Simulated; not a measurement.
# MoSi2N4/MoSi2N4 (MoSi2N4 type bilayer): band gap by G0W0 on PBE, part 2 of 3

How far does one-shot GW move the PBE gap of MoSi2N4/MoSi2N4 (MoSi2N4 type bilayer)?

PBE, then G0W0 on it, plane waves, PAW. Known limits of the many-body steps: not at the basis limit; coarse mesh for a sheet; no spin-orbit coupling.

So far: The starting structure; Relaxation.

## 3. Bands along the symmetry lines

Levels along a band path, at the cheap level, show where the edges lie and whether the meshes to come will hold them.

This step: DFT, PBE, plane waves, PAW; PAW set soft_1.

The cell differs from the one that the last finished run ended in (c 61.400 → 56.700 Å).

Contents of input.yaml:

```yaml
crystal:
  lattice:
    - [2.8944902083, 0.0, 0.0]
    - [-1.4472451041, 2.5067020514, 0.0]
    - [0.0, 0.0, 56.7]
  atoms:
    - { symbol: Mo, position: [0.0, 0.0, 0.4137932901] }
    - { symbol: "N", position: [0.3333333333, 0.6666666667, 0.4357039036] }
    - { symbol: "N", position: [0.3333333333, 0.6666666667, 0.3918716826] }
    - { symbol: Si, position: [0.3333333333, 0.6666666667, 0.4663730812] }
    - { symbol: Si, position: [0.3333333333, 0.6666666667, 0.3611838387] }
    - { symbol: "N", position: [0.6666666667, 0.3333333333, 0.4752382644] }
    - { symbol: "N", position: [0.6666666667, 0.3333333333, 0.3521819916] }
    - { symbol: Mo, position: [0.0, 0.0, 0.5862067099] }
    - { symbol: "N", position: [0.6666666667, 0.3333333333, 0.6081283174] }
    - { symbol: "N", position: [0.6666666667, 0.3333333333, 0.5642960964] }
    - { symbol: Si, position: [0.6666666667, 0.3333333333, 0.6388161613] }
    - { symbol: Si, position: [0.6666666667, 0.3333333333, 0.5336269188] }
    - { symbol: "N", position: [0.3333333333, 0.6666666667, 0.6478180084] }
    - { symbol: "N", position: [0.3333333333, 0.6666666667, 0.5247617356] }
  periodic: [true, true, false]
kpoints:
  mp_grid: { grid: [9, 9, 1] }
  band_path:
    path:
      - [0, 0, 0]
      - [0.5, 0, 0]
      - [0.3333333333333, 0.3333333333333, 0]
      - [0, 0, 0]
    npoints: 10
hamiltonian:
  xc: pbe
  pseudopotentials: { kind: paw, paw: { folder: soft_1 } }
scf:
  occupations: { method: fermi_dirac, width: 0.02 }
  n_extra_bands: 8
output:
  eigenvalues: true
  forces: true
  stress: true
  write_density: true
  write_potential: true
  elf: true
  volumetric_format: npy
```

Started as:

```console
$ dft run input.yaml --threads 8 --pin off --max-ram 17510MiB --backend cpu --events-out ev --progress --plain --runs-dir out
```

Numbers of over 12 decimals in the logs are rounded to 6 here.

The program printed:

```text
[...]
Crystal: 14 atoms, lattice volume = 411.394 Å³
Basis set: ecut = 420 eV, 8049 PW (Γ), exchange–correlation on 40×40×768 points (8 copies of the dense FFT grid, shifted against one another)
Bands: 50, of which v1, the nominal top of the filled ones, is band 42 counted from 1 (41 counted from 0)
Symmetry: 12 space group operations
[...]
k-points: 12 of 81
[...]
SCF iter   1: F=—  HF=-15559.622330 eV  |F-HF|=—  |Δ(HF+E_count)|=         —  Δρ=1.23e-1  dr2=7.30e1  ethr=3.10e-3  ⟨swp⟩=14.2  Hψ=4723  notcnv=0
[...]
SCF iter  12: F=-15540.176013 eV  HF=-15540.176013 eV  |F-HF|=6.70e-9  |Δ(HF+E_count)|=   1.95e-8  Δρ=3.37e-6  dr2=3.14e-8  ethr=1.19e-10  ⟨swp⟩=32.3  Hψ=8626  notcnv=0
SCF 1 converged in 12 iterations: F = -15540.176013 eV  dr2 = 3.14e-8
[...]
NSCF: frozen V_eff on 31 k-points
WARN: The output density's exchange-correlation potential varies sharply where the density is thin. Do not read a vacuum level from v_tot or v_xc, or from such a field of the output density. On a cell that repeats whose density bears no net charge and no dipole along the vacuum's axis use v_es (v_loc + v_h of the components); under efield.dipole_correction with no amplitude use v_es + v_field, which holds any externa [...]
SCF converged after 12 iterations
Free energy (F): -15540.176013 eV
[...]
Internal energy: -15540.176013 eV  (E = F + TS)
E sigma→0 (E₀):  -15540.176013 eV
Fermi energy:    -4.466833 eV
[...]
--- Forces (eV/Å), atoms counted from 1 ---
  atom   1  Mo     0.00000000     0.00000000    -0.01985490
  atom   2  N      0.00000000     0.00000000     0.00767744
  atom   3  N      0.00000000     0.00000000    -0.01873878
  atom   4  Si     0.00000000     0.00000000     0.01727557
  atom   5  Si     0.00000000     0.00000000    -0.12970929
  atom   6  N      0.00000000    -0.00000000     0.01265795
  atom   7  N      0.00000000    -0.00000000    -0.06787196
  atom   8  Mo    -0.00000000    -0.00000000     0.01985490
  atom   9  N      0.00000000    -0.00000000     0.01873878
  atom  10  N     -0.00000000    -0.00000000    -0.00767744
  atom  11  Si    -0.00000000    -0.00000000     0.12970929
  atom  12  Si     0.00000000    -0.00000000    -0.01727557
  atom  13  N     -0.00000000     0.00000000     0.06787196
  atom  14  N     -0.00000000     0.00000000    -0.01265795
  max |Σ_I F_I| component: 8.33e-17 eV/Å
--- 2D stress c σ (N/m, compression-positive) ---
        9.102932       0.000000       0.000000
        0.000000       9.102932       0.000000
        0.000000       0.000000       0.000000
  P = ½ c Tr σ = 9.1029 N/m
--- Band table (eV; the first three rows and the last of 12) ---
  k-point 0: bands = [... 38 lower, -7.9052, -7.3427, -5.4098, -5.3034, -2.5616, -2.5616, -2.5607, -2.5607, ... 4 higher]
  k-point 1: bands = [... 38 lower, -7.6016, -7.2954, -5.6433, -5.5979, -2.7530, -2.6793, -2.6021, -2.6019, ... 4 higher]
  k-point 2: bands = [... 38 lower, -7.7464, -7.4078, -6.3456, -6.3283, -2.6755, -2.6541, -2.6526, -2.5838, ... 4 higher]
  k-point 11: bands = [... 38 lower, -7.6259, -7.6259, -5.7037, -5.7037, -3.6026, -3.6026, -1.2776, -1.2776, ... 4 higher]
```

Wall time 6.3 s (8 threads of Arm Neoverse V2, shared host); peak memory 1.4 GiB; 48 s of CPU time.

Numbers from this step:

```
filled bands                    : 42
gap                             : 1.701 eV
valence top at                  : Γ
conduction bottom at            : K
least direct gap                : 2.101 eV
cell height                     : 56.70 Å
thickness between outer atoms   : 16.76 Å
ionisation potential (top face) : 5.303 eV
electron affinity (top face)    : 3.602 eV
```

The gap is indirect, with the least direct gap 0.40 eV higher.

Electronic bands along the path, in eV, zero at the top of the highest nominally filled band:

| point | band 39 | band 40 | band 41 | band 42 | band 43 | band 44 | band 45 | band 46 |
| --- | --- | --- | --- | --- | --- | --- | --- | --- |
| Γ | -2.60 | -2.04 | -0.11 | 0.00 | 2.74 | 2.74 | 2.74 | 2.74 |
| halfway | -2.46 | -2.11 | -1.19 | -1.16 | 2.66 | 2.66 | 2.67 | 2.76 |
| M | -2.04 | -1.95 | -1.10 | -1.09 | 2.35 | 2.39 | 2.81 | 2.88 |
| halfway | -2.19 | -2.13 | -0.81 | -0.79 | 2.39 | 2.39 | 3.60 | 3.62 |
| K | -2.32 | -2.32 | -0.40 | -0.40 | 1.70 | 1.70 | 4.03 | 4.03 |
| halfway | -2.42 | -2.27 | -1.36 | -1.36 | 2.65 | 2.71 | 2.90 | 2.91 |
| Γ | -2.60 | -2.04 | -0.11 | 0.00 | 2.74 | 2.74 | 2.74 | 2.74 |

Electrostatic potential energy in the ca plane at fractional y = 0.333, with atoms of N and Si within 0.2 Å of it. With pseudopotentials it is smooth inside the atoms' cores, unlike the true potential.

Ten even steps from '0' (-45 eV) to '9' (0 eV), each cell a mean:
```
99999999999997557899988777899988656899997422
99999999999982016899998888999998300699985122
99999999999971005999999889999997100499985155
99999999999983027899998888999998401699986111
99999999999997667889987667899987657899997533
99999999999998766788886435788876568999998777
99999999999998755788876324788875467899998888
99999999999998766789886446788886678999998777
```
Columns run along c (16.0 Å, from fractional 0.26 to 0.54 of the cell; values clipped at the 3rd and 97th percentile), rows up along a (2.9 Å). Atoms in or near the plane, at fractional coordinates: N at (0.48, 0.67), N at (0.35, 0.67), Si at (0.53, 0.67).

ELF in the ca plane at fractional y = 0.333, with atoms of N and Si within 0.2 Å of it. It is the smooth field of the valence electrons, not physical close to the nuclei.

Ten even steps from '0' (0.00) to '9' (0.87), each cell a mean:
```
00000000000000001368999841133222223211589986
00000000000000013689956851001234311002785698
00000000000000013689824851000246410002772399
00000000000000002589967851011234311001687798
00000000000000001257899741243222224321589885
00000000000000000012466433576323247643356541
00000000000000000001233224687334348763223210
00000000000000000013577533576323246642367642
```
Columns run along c (16.0 Å, from fractional 0.22 to 0.50 of the cell), rows up along a (2.9 Å). Atoms in or near the plane, at fractional coordinates: N at (0.48, 0.67), N at (0.35, 0.67).

## 4. The quasiparticle correction

G0W0 replaces the xc potential by the self-energy, built once from these orbitals. Only a window of levels is corrected, while the sums run over the empty bands that the input names. This step takes PAW set soft_1 files.

This step: G0W0 on PBE, plane waves, PAW; PAW set soft_1.

Edit input.yaml of step 3 so:

```diff
@@ -22,10 +22,3 @@
 kpoints:
-  mp_grid: { grid: [9, 9, 1] }
-  band_path:
-    path:
-      - [0, 0, 0]
-      - [0.5, 0, 0]
-      - [0.3333333333333, 0.3333333333333, 0]
-      - [0, 0, 0]
-    npoints: 10
+  mp_grid: { grid: [6, 6, 1] }
 hamiltonian:
@@ -34,11 +27,9 @@
 scf:
-  occupations: { method: fermi_dirac, width: 0.02 }
-  n_extra_bands: 8
-output:
-  eigenvalues: true
-  forces: true
-  stress: true
-  write_density: true
-  write_potential: true
-  elf: true
-  volumetric_format: npy
+  occupations: { method: fixed }
+  convergence: { dr2_threshold: 1.0e-10 }
+gw:
+  n_empty_bands: 381
+  ecut_chi: 55.0
+  qp_bands: [v4, c4]
+  qp_kpoints: band_edges
+  screening: { model: contour_deformation }
```

The program printed:

```text
[...]
Crystal: 14 atoms, lattice volume = 411.394 Å³
Basis set: ecut = 420 eV, 8049 PW (Γ)
Bands: 56, of which v1, the nominal top of the filled ones, is band 42 counted from 1 (41 counted from 0)
Symmetry: 12 space group operations
[...]
k-points: 7 of 36
[...]
SCF iter   1: F=—  HF=-15559.615714 eV  |F-HF|=—  |Δ(HF+E_count)|=         —  Δρ=1.23e-1  dr2=7.30e1  ethr=3.10e-3  ⟨swp⟩=7.6  Hψ=2333  notcnv=0  defer=79
[...]
SCF iter  16: F=-15540.172451 eV  HF=-15540.172451 eV  |F-HF|=2.93e-10  |Δ(HF+E_count)|=  4.91e-11  Δρ=8.69e-8  dr2=9.84e-11  ethr=1.00e-12  ⟨swp⟩=3.9  Hψ=974  notcnv=0
SCF 1 converged in 16 iterations: F = -15540.172451 eV  dr2 = 9.84e-11
[...]
G₀W₀ screening: q 1/7
[... further progress lines ...]
SCF converged after 16 iterations
Free energy (F): -15540.172451 eV
[...]
Internal energy: -15540.172451 eV  (E = F + TS)
E sigma→0 (E₀):  -15540.172451 eV
Fermi energy:    -5.305528 eV
[...]
--- Band table (eV; the first three rows and the last of 7) ---
  k-point 0: bands = [... 38 lower, -7.9062, -7.3434, -5.4120, -5.3055, -2.5623, -2.5623, -2.5615, -2.5615, ... 10 higher]
  k-point 1: bands = [... 38 lower, -7.6549, -7.3585, -5.9790, -5.9613, -2.7462, -2.6536, -2.6378, -2.6371, ... 10 higher]
  k-point 2: bands = [... 38 lower, -7.6937, -7.3556, -6.6459, -6.5777, -2.5447, -2.5363, -2.5343, -2.4470, ... 10 higher]
  k-point 6: bands = [... 38 lower, -7.6259, -7.6259, -5.7039, -5.7039, -3.6052, -3.6051, -1.2777, -1.2777, ... 10 higher]
  ° read free of the cell's end (the report's vacuum.weakly_bound_levels)
--- G₀W₀: contour deformation, 6 samples at zero and on the imaginary axis and 2 off it, 36 q-points, 381 empty bands' worth ---
  eigenvalues of the whole cell's RPA ε∞ on this k-mesh (on a slab, of 1 + 4πα/V) = 1.2713, 3.8644, 3.8644; static W/v taken at q = 0 is 0.357826
  gw.qp_kpoints: band_edges: 6 of 7 stored k-points solved, in 1 pass; an edge of the gap read off the rows below is read off those points alone
    valence top: of the k-points left out ik 4 came nearest to being solved in a further pass, in band 42 (counted from 1, as in the quasiparticle table): it holds the edge there only if its correction is more favourable than any solved in that band by at least 1.317 eV; those differ by 0.251 eV
    conduction bottom: of the k-points left out ik 4 came nearest to being solved in a further pass, in band 43 (counted from 1, as in the quasiparticle table): it holds the edge there only if its correction is more favourable than any solved in that band by at least 0.700 eV; those differ by 0.321 eV
    ik  band        ε_KS         Σx   Σc(E_QP)       V_xc       Z   E_QP_lin       E_QP  E_QP is
     0    39     -7.9062   -21.2111     3.7037   -17.3320  0.7581    -8.0822    -8.0816  root
     0    40     -7.3434   -21.5771     3.6746   -17.7988  0.7641    -7.4473    -7.4470  root
     0    41     -5.4120   -21.0086     1.4012   -19.9235  0.7610    -5.0972    -5.0960  root
     0    42     -5.3055   -21.1571     1.4785   -20.0107  0.7622    -4.9747    -4.9734  root
     0    43     -2.5623   -15.2273    -3.8147   -20.2060  0.7533    -1.3630    -1.3982  root
     0    44     -2.5623   -15.2273    -3.8147   -20.2060  0.7533    -1.3630    -1.3982  root
     0    45     -2.5615   -15.2318    -3.8144   -20.2105  0.7532    -1.3620    -1.3972  root
     0    46     -2.5615   -15.2318    -3.8144   -20.2105  0.7532    -1.3620    -1.3972  root
     1    39     -7.6549   -21.6177     3.6814   -17.8994  0.7579    -7.6919    -7.6919  root
     1    40     -7.3585   -21.7358     3.6859   -17.9852  0.7619    -7.4232    -7.4231  root
     1    41     -5.9790   -20.9201     1.7019   -19.4748  0.7562    -5.7234    -5.7224  root
     1    42     -5.9613   -20.9229     1.7139   -19.4653  0.7568    -5.7060    -5.7050  root
     1    43     -2.7462   -14.6914    -3.8065   -19.5692  0.7627    -1.6481    -1.6749  root
     1    44     -2.6536   -14.8980    -3.7932   -19.7931  0.7600    -1.5216    -1.5517  root
     1    45     -2.6378   -15.4730    -3.8956   -20.5265  0.7538    -1.4457    -1.4800  root
     1    46     -2.6371   -15.4744    -3.8956   -20.5281  0.7538    -1.4446    -1.4790  root
     2    39     -7.6937   -21.1927     3.6746   -17.3142  0.7571    -7.8984    -7.8975  root
     2    40     -7.3556   -21.5169     3.6574   -17.7049  0.7614    -7.5105    -7.5101  root
     2    41     -6.6459   -20.2532     1.8615   -18.5257  0.7543    -6.5123    -6.5120  root
     2    42     -6.5777   -20.4662     1.9694   -18.6315  0.7555    -6.4433    -6.4430  root
     2    43     -2.5447   -14.1028    -4.0981   -19.2516  0.7632    -1.4665    -1.4941  root
     2    44     -2.5363   -16.2952    -4.3443   -21.8138  0.7501    -1.3240    -1.3619  root
     2    45     -2.5343   -16.3009    -4.3446   -21.8204  0.7500    -1.3213    -1.3593  root
     2    46     -2.4470   -14.6280    -4.0912   -19.8128  0.7579    -1.3207    -1.3534  root
     3    39     -7.3436   -21.7540     3.4525   -18.4785  0.7518    -7.1672    -7.1667  root
     3    40     -7.2510   -21.5142     3.7475   -17.5533  0.7623    -7.4652    -7.4644  root
     3    41     -6.4096   -20.0462     1.7944   -18.3665  0.7624    -6.2950    -6.2947  root
     3    42     -6.3939   -20.1505     1.8281   -18.4416  0.7620    -6.2750    -6.2747  root
     3    43     -2.9514    -8.8265    -4.1875   -13.8567  0.7990    -2.0956    -2.1087  root
     3    44     -2.9114    -8.6461    -4.1977   -13.6976  0.7989    -2.0440    -2.0578  root
     3    45     -2.4927   -10.0430    -4.2621   -15.2581  0.7862    -1.5193    -1.5397  root
     3    46     -2.4245    -9.5515    -4.2904   -14.7975  0.7891    -1.4484    -1.4689  root
     5    39     -7.5948   -21.4257     3.7265   -17.4737  0.7573    -7.8213    -7.8203  root
     5    40     -7.4531   -21.5858     3.7604   -17.6198  0.7602    -7.6594    -7.6586  root
     5    41     -6.3353   -20.8242     1.7319   -19.3438  0.7570    -6.0849    -6.0839  root
     5    42     -6.3001   -20.9507     1.8029   -19.4017  0.7574    -6.0472    -6.0462  root
     5    43     -2.8034   -16.8438    -3.8493   -21.8279  0.7508    -1.6355    -1.6687  root
     5    44     -2.7865   -16.9425    -3.8481   -21.9333  0.7500    -1.6098    -1.6439  root
     5    45     -1.6819   -15.3845    -4.8583   -21.3861  0.7433    -0.4946    -0.5386  root
     5    46     -1.6588   -16.4292    -4.9074   -22.5106  0.7353    -0.4353    -0.4850  root
     6    39     -7.6259   -21.0315     3.4811   -17.2228  0.7596    -7.9558    -7.9535  root
     6    40     -7.6259   -21.0315     3.4811   -17.2228  0.7596    -7.9558    -7.9535  root
     6    41     -5.7039   -20.8977     1.2808   -19.9869  0.7621    -5.3355    -5.3339  root
     6    42     -5.7039   -20.8977     1.2808   -19.9869  0.7621    -5.3355    -5.3339  root
     6    43     -3.6052   -17.2246    -3.2443   -21.5584  0.7567    -2.4911    -2.5158  root
     6    44     -3.6052   -17.2246    -3.2443   -21.5584  0.7567    -2.4911    -2.5158  root
     6    45     -1.2777   -16.0987    -5.0593   -22.2987  0.7315    -0.0848    -0.1369  root
     6    46     -1.2777   -16.0987    -5.0593   -22.2987  0.7315    -0.0848    -0.1369  root
```

It took 1.8 min on 8 threads; peak memory 4.6 GiB; 14 min of CPU time.

This step gave:

```yaml
bands_summed: 423
plane_waves_in_the_screening_matrix: 375
q_points_in_the_mesh: 36
g0w0_gap_on_the_mesh: 2.458 eV
k_of_the_valence_top: 0, 0, 0
k_of_the_conduction_bottom: 0.3333, 0.3333, 0
starting_gap_on_the_mesh: 1.700 eV
z_at_the_valence_top: 0.7622
z_at_the_conduction_bottom: 0.7567
least_direct_g0w0_gap_on_the_computed_points: 2.818 eV
```

The gap on the mesh goes from 1.70 eV to 2.46 eV, a correction of +0.76 eV. Between the two edge states, bare exchange in place of the xc potential would open the gap by 5.48 eV, and correlation takes back 4.72 eV.

Limits: finite bands, cutoff and mesh; coarse mesh for a sheet; no spin-orbit coupling. v1 is the top filled band, c1 the lowest empty one. Levels before and after the correction, in eV, zero at the valence-band top of each column:

|  | conduction bottom | valence top |
| --- | --- | --- |
| Kohn-Sham | 1.70 | 0.00 |
| G0W0 | 2.46 | 0.00 |

|  | level | occupation | energy (eV) |
| --- | --- | --- | --- |
| Kohn-Sham | Γ v3 | 2 | -2.038 |
| Kohn-Sham | Γ v2 | 2 | -0.106 |
| Kohn-Sham | Γ v1 | 2 | 0.000 |
| Kohn-Sham | Γ c1-c3 | 0 | 2.743 |
| Kohn-Sham | (0.333 0.333 0) v3 | 2 | -2.320 |
| Kohn-Sham | (0.333 0.333 0) v2-v1 | 2 | -0.398 |
| Kohn-Sham | (0.333 0.333 0) c1-c2 | 0 | 1.700 |
| Kohn-Sham | (0.333 0.333 0) c3 | 0 | 4.028 |
| G0W0 | Γ v3 | 2 | -2.474 |
| G0W0 | Γ v2 | 2 | -0.123 |
| G0W0 | Γ v1 | 2 | 0.000 |
| G0W0 | Γ c1-c3 | 0 | 3.575 |
| G0W0 | (0.333 0.333 0) v3 | 2 | -2.980 |
| G0W0 | (0.333 0.333 0) v2-v1 | 2 | -0.360 |
| G0W0 | (0.333 0.333 0) c1-c2 | 0 | 2.458 |
| G0W0 | (0.333 0.333 0) c3 | 0 | 4.836 |

How the two edges are built up, in eV (the quasiparticle level is the starting level plus Σx plus Σc less Vxc):

| run | edge | start | Σx | Σc | Vxc | Z | QP |
| --- | --- | --- | --- | --- | --- | --- | --- |
| G0W0 | valence top | -5.31 | -21.16 | 1.48 | -20.01 | 0.76 | -4.97 |
| G0W0 | conduction bottom | -3.61 | -17.22 | -3.24 | -21.56 | 0.76 | -2.52 |

(Continued in part 3 of 3.)

[Paths, hosts, dates, memory and timing lines, banners, echoed tables and standing remarks are left out of the program output.]

[Logs are printed without paths, hosts, clocks, repeated set-up lines and the standing remarks that a program may print on its own settings, such as how far it seeks lower states.]

[Runs of the session that timed out or met a known fault of the program may be left out.]

[Cells called generated may have been cut or substituted from an entry of the Crystallography Open Database or the Materials Project.]

[Hosts, paths, dates, database ids (printed as entryN), source tags and the programs' standing remarks are cut or masked in the printed files.]
